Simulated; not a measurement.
# Bi on Zr(0001), fcc start, 2x2 cell: photoemission fingerprints, part 3 of 4

Aim: how the adsorbate changes the work function, the valence spectrum and the core levels in Bi on Zr(0001), fcc start, 2x2 cell.

DFT, PBE, plane-wave PAW, default files, scalar-relativistic.

So far, work function, upper face (eV): step 2 (the clean face) 4.16; step 3 (relaxation) 4.56.

## Step 4: Bands by layer (continued)

A(k,E), top over k along the path and E. Zero: Fermi level.

Ten even steps from '0' (0.00 eV⁻¹) to '9' (2.72 eV⁻¹), each cell a mean:
```
112333324565555643323222222211
222222222479998533333322233322
222222222454444432222222222332
654332234332322343322122222346
443333442222222223222222222344
333344322210001122222211122333
444433321100000112333221223344
444433221000000011222333333434
112322211000000011122211233221
000012111100000111112333332000
000001111111111111122222110000
000000011012221101110000000000
000000001100000110000000000000
000000000011111100000000000000
000000000000000000000000000000
000000000000000000000000000000
000000000000000000000000000000
000000000000000000000000000000
000000000000000000000000000000
000000000000000000000000000000
000000000000000000000000000000
000000000000000000000000000000
```
Columns: k along the path (Å⁻¹) from 0 to 3.07; rows upwards: E (eV) from -7.7 to 1.50.

A(k,E), middle over k along the path and E. Zero: Fermi level.

Values in eV⁻¹, 12 rows by 16 columns, each cell a mean:
```
0.22 0.48 0.82 0.85 1.17 1.84 2.20 2.08 1.59 1.07 1.19 1.29 1.11 0.80 0.41 0.21
0.72 0.84 0.95 0.84 0.87 1.29 1.38 1.37 1.10 0.76 0.72 0.57 0.58 0.81 0.68 0.70
0.92 0.95 0.68 0.75 0.98 0.61 0.37 0.43 0.82 0.92 0.63 0.51 0.50 0.64 1.16 0.97
1.93 1.25 1.13 1.05 0.43 0.12 0.08 0.09 0.19 0.59 0.76 0.72 0.70 0.71 1.00 1.89
0.91 1.33 0.98 0.59 0.44 0.11 0.06 0.07 0.22 0.55 0.67 0.59 0.51 0.76 1.26 0.92
0.10 0.15 0.55 0.44 0.37 0.52 0.40 0.45 0.50 0.36 0.66 1.11 1.23 0.98 0.28 0.10
0.04 0.04 0.08 0.44 0.30 0.25 0.33 0.29 0.24 0.43 0.40 0.14 0.12 0.09 0.05 0.04
0.02 0.02 0.03 0.07 0.44 0.30 0.25 0.26 0.39 0.30 0.05 0.03 0.03 0.03 0.02 0.02
0.01 0.01 0.01 0.02 0.08 0.42 0.48 0.48 0.26 0.03 0.02 0.02 0.02 0.02 0.01 0.01
0.01 0.01 0.01 0.01 0.02 0.04 0.09 0.07 0.03 0.01 0.01 0.01 0.01 0.01 0.01 0.01
0.01 0.01 0.01 0.01 0.01 0.01 0.02 0.02 0.01 0.01 0.01 0.01 0.01 0.01 0.01 0.01
0.00 0.00 0.01 0.01 0.01 0.01 0.01 0.01 0.01 0.01 0.01 0.01 0.01 0.01 0.00 0.00
```
Columns: k along the path (Å⁻¹) from 0 to 3.07; rows upwards: E (eV) from -7.7 to 1.50.

A(k,E), bottom over k along the path and E. Zero: Fermi level.

Values in eV⁻¹, 12 rows by 16 columns, each cell a mean:
```
0.30 0.66 1.17 0.93 1.53 2.90 3.55 3.37 2.34 1.11 1.11 1.63 1.41 1.47 0.79 0.29
2.28 1.87 1.27 1.25 1.64 2.38 2.32 2.39 2.14 1.53 1.50 1.01 0.87 1.19 1.82 2.28
1.68 1.82 1.76 1.71 1.81 1.06 0.84 0.87 1.36 1.66 0.92 0.55 0.52 0.65 1.35 1.67
2.06 1.68 1.74 1.54 0.47 0.16 0.12 0.13 0.22 0.73 1.20 1.10 1.00 1.07 1.51 2.05
0.73 1.18 1.01 0.70 0.57 0.14 0.08 0.09 0.27 0.74 0.97 1.10 1.14 1.43 1.35 0.73
0.09 0.13 0.46 0.63 0.58 0.69 0.44 0.52 0.73 0.58 0.85 1.16 1.27 0.84 0.22 0.10
0.04 0.05 0.07 0.38 0.56 0.50 0.62 0.57 0.52 0.58 0.33 0.13 0.12 0.09 0.05 0.04
0.02 0.02 0.03 0.07 0.39 0.53 0.58 0.57 0.48 0.25 0.05 0.04 0.04 0.03 0.03 0.02
0.02 0.02 0.02 0.02 0.08 0.38 0.47 0.45 0.23 0.04 0.02 0.02 0.02 0.02 0.02 0.02
0.01 0.01 0.01 0.01 0.02 0.05 0.09 0.07 0.03 0.02 0.01 0.01 0.01 0.01 0.01 0.01
0.01 0.01 0.01 0.01 0.01 0.02 0.02 0.02 0.02 0.01 0.01 0.01 0.01 0.01 0.01 0.01
0.01 0.01 0.01 0.01 0.01 0.01 0.01 0.01 0.01 0.01 0.01 0.01 0.01 0.01 0.01 0.01
```
Columns: k along the path (Å⁻¹) from 0 to 3.07; rows upwards: E (eV) from -7.7 to 1.50.

Peaks of A(k,E) at the labelled points: for each region the eleven nearest the zero at most, each over 6 % of that point's highest, less those above the energy where the solved bands run out; weight and spread sum the levels within three half widths or 0.3 eV, so near peaks share levels. Peaks of the spectral function, the first 40 of 81 rows:

| point | weight on | E (eV) | A (1/eV) | weight near the peak | rms spread of levels (eV) |
| --- | --- | --- | --- | --- | --- |
| K | total | -1.74 | 3.282 | 3.58 | 0.218 |
| K | total | -1.3 | 7.286 | 4.834 | 0.168 |
| K | total | -0.78 | 4.749 | 3.37 | 0.204 |
| K | total | 0.08 | 8.239 | 4.937 | 0.113 |
| K | total | 1.06 | 1.149 | 0.484 | 0.191 |
| K | top | -1.34 | 1.697 | 1.285 | 0.203 |
| K | top | -0.44 | 1.089 | 1.364 | 0.299 |
| K | top | 0 | 2.393 | 1.428 | 0.169 |
| K | top | 1.08 | 0.723 | 0.411 | 0.189 |
| K | top | 1.54 | 0.386 | 0.211 | 0.119 |
| K | middle | -1.74 | 1.422 | 1.322 | 0.216 |
| K | middle | -1.28 | 2.708 | 1.996 | 0.178 |
| K | middle | -1.06 | 2.278 | 2.22 | 0.206 |
| K | middle | 0.06 | 1.545 | 0.865 | 0.115 |
| K | bottom | -1.3 | 2.901 | 1.657 | 0.129 |
| K | bottom | -0.76 | 2.565 | 1.391 | 0.148 |
| K | bottom | 0.14 | 4.768 | 2.774 | 0.09 |
| Γ | total | -5.2 | 2.195 | 0.988 | 0 |
| Γ | total | -4.32 | 2.232 | 0.975 | 0 |
| Γ | total | -3.42 | 2.406 | 1.951 | 0.212 |
| Γ | total | -3 | 2.417 | 1.997 | 0.223 |
| Γ | total | -0.14 | 2.971 | 2.039 | 0.214 |
| Γ | total | 0.22 | 3.441 | 2.953 | 0.286 |
| Γ | total | 0.86 | 11.85 | 8.423 | 0.162 |
| Γ | total | 1.32 | 6.534 | 5.115 | 0.169 |
| Γ | top | -5.2 | 0.263 | 0.11 | 0 |
| Γ | top | -4.32 | 0.641 | 0.284 | 0 |
| Γ | top | -3.42 | 0.797 | 0.508 | 0.199 |
| Γ | top | -3.02 | 0.475 | 0.542 | 0.24 |
| Γ | top | -0.42 | 0.605 | 0.307 | 0.137 |
| Γ | top | 0.2 | 1.189 | 0.607 | 0.178 |
| Γ | top | 0.84 | 2.875 | 2.247 | 0.18 |
| Γ | top | 1.02 | 2.851 | 2.589 | 0.216 |
| Γ | middle | -5.2 | 1.015 | 0.468 | 0 |
| Γ | middle | -4.32 | 0.462 | 0.192 | 0 |
| Γ | middle | -3.42 | 0.507 | 0.585 | 0.195 |
| Γ | middle | -3 | 0.931 | 0.596 | 0.202 |
| Γ | middle | -0.14 | 0.64 | 0.322 | 0.184 |
| Γ | middle | 0.84 | 3.715 | 2.576 | 0.18 |
| Γ | middle | 1.34 | 1.897 | 1.249 | 0.168 |

The DOS has structure finer than the step of the table below, so its rows give means over 1 eV, whole bins alone (the curve runs from -29.3 to 1.27 eV). Peaks (eV: height): total -26.5: 105, -21.9: 34.7, 1.0: 34.3; Zr 4d -1.3: 21.0, -0.8: 23.1, 0.3: 25.7, 1.0: 29.8; Zr 5s -4.0: 3.04, -3.2: 5.41, -2.7: 6.70, 0.9: 1.93; Zr 5p* 0.5: 2.11, 0.9: 2.20; Bi 6p -1.3: 2.46, -0.4: 1.97, 0.2: 0.691, 1.2: 0.978.

* holds the states left over by the projection beside any projected weight of its own. DOS against E, zero at the Fermi level; means over each step; 7 of 8 lines; values in states/eV/cell:

| E (eV) | total | Zr 4d | Zr 5s | Zr 5p* | Bi 6p | Bi 6s | Bi 5d |
| --- | --- | --- | --- | --- | --- | --- | --- |
| -28 | 0.549 | 0.00469 | 0.00362 | 0 | 1.1e-4 | 1.6e-5 | 0 |
| -27 | 76.3 | 0.662 | 0.473 | 0 | 0.0257 | 0.00464 | 0.00675 |
| -26 | 19.2 | 0.0808 | 0.0277 | 0 | 0.00177 | 2.0e-4 | 0.00119 |
| -25 | 0 | 0 | 0 | 0 | 0 | 0 | 0 |
| -24 | 0 | 0 | 0 | 0 | 0 | 0 | 0 |
| -23 | 0 | 0 | 0 | 0 | 0 | 0 | 0 |
| -22 | 10.00 | 0.00635 | 0.00181 | 0.00833 | 8.2e-6 | 1.1e-5 | 9.98 |
| -21 | 0.00425 | 0 | 0 | 4.0e-6 | 0 | 0 | 0.00424 |
| -20 | 0 | 0 | 0 | 0 | 0 | 0 | 0 |
| -19 | 0 | 0 | 0 | 0 | 0 | 0 | 0 |
| -18 | 0 | 0 | 0 | 0 | 0 | 0 | 0 |
| -17 | 0 | 0 | 0 | 0 | 0 | 0 | 0 |
| -16 | 0 | 0 | 0 | 0 | 0 | 0 | 0 |
| -15 | 0 | 0 | 0 | 0 | 0 | 0 | 0 |
| -14 | 0 | 0 | 0 | 0 | 0 | 0 | 0 |
| -13 | 0 | 0 | 0 | 0 | 0 | 0 | 0 |
| -12 | 0 | 0 | 0 | 0 | 0 | 0 | 0 |
| -11 | 0 | 0 | 0 | 0 | 0 | 0 | 0 |
| -10 | 2.00 | 0.105 | 0.138 | 0.0117 | 0.00260 | 1.74 | 6.3e-5 |
| -9 | 4.1e-4 | 0 | 2.8e-5 | 2.4e-6 | 0 | 3.5e-4 | 0 |
| -8 | 0 | 0 | 0 | 0 | 0 | 0 | 0 |
| -7 | 0 | 0 | 0 | 0 | 0 | 0 | 0 |
| -6 | 4.4e-4 | 0 | 4.3e-4 | 3.5e-6 | 0 | 0 | 0 |
| -5 | 0.849 | 0.0101 | 0.815 | 0.0150 | 0.00367 | 0.00505 | 0 |
| -4 | 2.36 | 0.170 | 2.07 | 0.0685 | 0.0317 | 0.0178 | 9.6e-5 |
| -3 | 9.35 | 4.37 | 4.46 | 0.220 | 0.263 | 0.0303 | 7.2e-4 |
| -2 | 19.5 | 14.9 | 3.13 | 0.399 | 0.998 | 0.0357 | 0.00160 |
| -1 | 23.7 | 19.8 | 1.41 | 0.789 | 1.60 | 0.0259 | 1.0e-3 |
| 0 | 25.6 | 21.6 | 1.72 | 1.44 | 0.782 | 0.0106 | 8.0e-4 |

Simulated valence spectra by photon energy, shown to 13 eV, since a deeper line would dwarf them at some energies; the 100 % can be that line's tail at the edge; this run's widths, added to any smearing of the DOS itself: Gaussian 0.6 eV, Lorentzian 0.1 eV. Intensity against binding energy, zero at the Fermi level; values in % of the maximum within 13 eV:

```csv
binding energy (eV),21.2 eV,40.8 eV,1486.7 eV,8047.8 eV
-1.0,1.27,1.29,1.36,1.06
-0.5,6.09,6.04,6.21,3.94
0.0,47.2,46.7,47.7,30.3
0.5,92.4,91.8,92.8,66.0
1.0,99.8,99.3,99.5,72.2
1.5,91.8,95.3,90.9,74.1
2.0,77.8,78.3,82.0,73.4
2.5,57.1,58.3,65.8,76.7
3.0,22.6,23.9,31.9,55.6
3.5,5.83,6.67,13.2,35.6
4.0,2.13,2.74,7.89,26.1
4.5,0.960,1.34,4.65,16.3
5.0,0.498,0.726,2.68,9.43
5.5,0.300,0.389,0.921,2.61
6.0,0.217,0.271,0.426,0.775
6.5,0.173,0.225,0.351,0.603
7.0,0.143,0.195,0.320,0.572
7.5,0.122,0.175,0.309,0.606
8.0,0.108,0.162,0.320,0.726
8.5,0.105,0.157,0.376,1.07
9.0,0.154,0.178,0.735,3.04
9.5,1.21,0.687,7.19,38.2
10.0,2.93,1.52,17.8,95.8
10.5,0.585,0.389,3.51,18.1
11.0,0.0910,0.154,0.537,1.91
11.5,-,0.142,0.371,0.967
12.0,-,0.143,0.337,0.733
12.5,-,0.147,0.332,0.647
```

Maxima picked by a test of local sharpness, so broad peaks and shoulders can be missing; peaks within 0.45 eV of a curve's cut are left out. Valence peaks, by row:

```
photon energy (eV)  binding energy (eV)  height (% of the maximum within 13 eV)  main shell  its share (%)
              21.2                  0.9                                     100       Zr 4d          93.94
              40.8                26.75                                   656.9       Zr 4p          99.44
              40.8                 21.9                                   338.9       Bi 5d          99.82
              40.8                  1.2                                     100       Zr 4d          90.68
              1487                26.75                                    1894       Zr 4p          99.75
              1487                 21.9                                     581       Bi 5d          99.73
              1487                  9.9                                   18.53       Bi 6s           91.8
              1487                  0.9                                     100       Zr 4d          88.96
              8048                26.75                                    2738       Zr 4p          99.75
              8048                 21.9                                    1075       Bi 5d          99.79
              8048                  9.9                                     100       Bi 6s          97.46
              8048                 2.35                                   78.13       Zr 5s          57.06
              8048                  1.3                                   75.62       Bi 6p           52.4
```

The planar mean, electrostatic potential oscillates, so the rows of the table below give means over windows of 2.6 Å about each position, cut where the curve ends. Its maxima inside the range that stand out by 2 % of the span (Å: eV): 8.7: -0.0713, 11.3: 0.0472, 13.9: -0.743, 16.7: 0.347. Its minima: 7.5: -18.1, 10.1: -17.9, 12.7: -17.8, 15.2: -17.6, 17.5: -2.41.

From the Fermi level. Planar mean, electrostatic potential against z; means over each step:

z (Å), planar mean, electrostatic potential (eV) and a bar from the least value:
```
     1.30        4.2 #############################
     3.90        4.1 #############################
     6.50       -5.1 ########
     9.10       -8.3 #
    11.70       -7.9 ##
    14.30       -8.9 
    16.90       -2.5 ##############
    19.50        4.1 #############################
    22.10        4.6 ##############################
```

Shapes are the site's partial DOS without matrix elements, which overweights lines from ligand s bands. Table of intensity, Zr L-beta2 by emission energy less the core level's binding energy, zero at the Fermi level; read off at these points:

```
emission energy less the core level's binding energy (eV)  intensity, Zr L-beta2 (% of the unpolarised maximum)
                                                    -29.0                                                 0.458
                                                    -28.0                                                  1.07
                                                    -27.0                                                  2.35
                                                    -26.0                                                  1.35
                                                    -25.0                                                 0.577
                                                    -24.0                                                 0.380
                                                    -23.0                                                 0.326
                                                    -22.0                                                 0.324
                                                    -21.0                                                 0.319
                                                    -20.0                                                 0.330
                                                    -19.0                                                 0.355
                                                    -18.0                                                 0.390
                                                    -17.0                                                 0.436
                                                    -16.0                                                 0.493
                                                    -15.0                                                 0.566
                                                    -14.0                                                 0.660
                                                    -13.0                                                 0.782
                                                    -12.0                                                 0.954
                                                    -11.0                                                  1.23
                                                    -10.0                                                  1.72
                                                     -9.0                                                  1.93
                                                     -8.0                                                  2.41
                                                     -7.0                                                  3.34
                                                     -6.0                                                  5.03
                                                     -5.0                                                  8.58
                                                     -4.0                                                  17.8
                                                     -3.0                                                  45.1
                                                     -2.0                                                  85.4
                                                     -1.1                                                  99.9
                                                     -1.0                                                  99.6
                                                      0.0                                                  64.2
                                                      1.0                                                  22.9
```

Sums over each group's atoms; left-over states aren't shared out by site. Site centres, by row:

| group | element | shell | occupied states | centre of occupied part (eV) | centre up to the window's top (eV) |
| --- | --- | --- | --- | --- | --- |
| adsorbate | Bi | 6s | 1.866 | -9.489 | -9.409 |
| adsorbate | Bi | 6p | 3.437 | -1.583 | -1.169 |
| adsorbate | Bi | 5d | 9.995 | -21.91 | -21.91 |
| layer 1 | Zr | 5s | 3.223 | -3.68 | -3.026 |
| layer 1 | Zr | 4p | 23.67 | -26.9 | -26.9 |
| layer 1 | Zr | 4d | 12.27 | -1.744 | -0.7247 |
| layer 2 | Zr | 5s | 3.24 | -3.967 | -3.421 |
| layer 2 | Zr | 4p | 23.63 | -26.63 | -26.63 |
| layer 2 | Zr | 4d | 12.63 | -1.858 | -0.9113 |
| layer 3 | Zr | 5s | 3.278 | -3.891 | -3.337 |
| layer 3 | Zr | 4p | 23.66 | -26.68 | -26.68 |
| layer 3 | Zr | 4d | 12.5 | -1.813 | -0.8924 |
| other layers | Zr | 5s | 3.651 | -3.024 | -2.414 |
| other layers | Zr | 4p | 23.73 | -27 | -27 |
| other layers | Zr | 4d | 12.21 | -1.49 | -0.5945 |

Shapes are the site's partial DOS without matrix elements, which overweights lines from ligand s bands. Emission peaks, by row:

```csv
line,energy (eV),height (%)
Zr L-beta2,-1.1,100
```

The spectra weight each projected shell by its atomic cross section (Dirac–Hartree–Slater) and angular factor, for linear light with the analyser at 0° from the polarisation. Broadening, on top of any smearing of the DOS itself: a Gaussian of 0.6 eV and a Lorentzian of 0.1 eV plus 0 times the binding energy (full widths), Fermi edge at 300 K. Each atom is damped by exp[−depth/(λ cos θ)], θ = 0° from the normal, λ from the universal curve. Curves are cut 10 eV under the photon energy, above any shell that the free atom's threshold puts out of reach, or at the lower edge of the window: 11.2 eV at 21.2 eV, 29.4 eV at 40.8 eV, 29.4 eV at 1486.7 eV and 29.4 eV at 8047.8 eV. A star in tables and legends marks shells that hold the states left over by the projection (0.7 % of the filled ones), a stand-in for orbitals that the files don't project on. Dipole terms alone, which is rough above 3 keV; no background, satellites or final-state effects.

Share of each shell in the spectrum's area (%), by photon energy:

```csv
shell,21.2 eV,40.8 eV,1486.7 eV,8047.8 eV
Bi 6s,0.7,0.0,0.5,1.9
Bi 6p,5.6,1.4,0.5,1.8
Bi 5d,0.0,20.7,15.6,19.4
Zr 5s,0.3,0.3,1.1,3.1
Zr 4p,0.0,59.1,74.5,72.5
Zr 4d,93.3,18.4,7.7,1.2
```

Regions along c: top from 14.1 to 21.5 Å, middle from 10.7 to 14.1 Å, bottom from 3.5 to 10.7 Å.

States with weight above 0.08 nearest the zero at Γ of the zone, within the window kept, -5.2 to 1.6 eV (levels that the program groups as degenerate share a row):

| E (eV) | weight, total | weight, top | weight, middle | weight, bottom |
| --- | --- | --- | --- | --- |
| -0.46 | 0.20 | 0.17 | 0.02 | 0.01 |
| -0.15 | 0.95 | 0.08 | 0.21 | 0.67 |
| 0.18 | 0.76 | 0.35 | 0.08 | 0.33 |
| 0.40 | 0.38 | 0.09 | 0.11 | 0.18 |
| 0.57 | 0.80 | 0.04 | 0.18 | 0.57 |
| 0.71 | 0.83 | 0.24 | 0.34 | 0.25 |
| 0.81 | 0.93 | 0.38 | 0.34 | 0.21 |
| 0.81 | 0.94 | 0.38 | 0.35 | 0.21 |
| 0.86 | 0.89 | 0.03 | 0.28 | 0.58 |
| 0.87 | 0.90 | 0.03 | 0.29 | 0.57 |

The largest force component on a free atom is 0.025 eV/Å, so the atoms are at rest for these settings too. At the Fermi level the DOS is 25.58 states/eV a cell, and on the broadened curves Zr 4d holds 85 % of the total there.

Cost of the run (SCF, states at listed k-points and DOS, PBE, Zr16Bi, 17 atoms, k-mesh 6×6×1, cutoff 420 eV): 3.2 min of wall time on 8 threads of Arm Neoverse V2, shared host.

[end of part 3 of 4]

[Logs are printed without paths, hosts, clocks, repeated set-up lines and the standing remarks that a program may print on its own settings, such as how far it seeks lower states.]

[Hosts, paths, dates, database ids (printed as entryN), source tags and the programs' standing remarks are cut or masked in the printed files.]

[Maps of the electrostatic potential energy from the program leave out the sawtooth potential of an applied field or a dipole correction, so their vacuum need not be flat; work functions include it.]
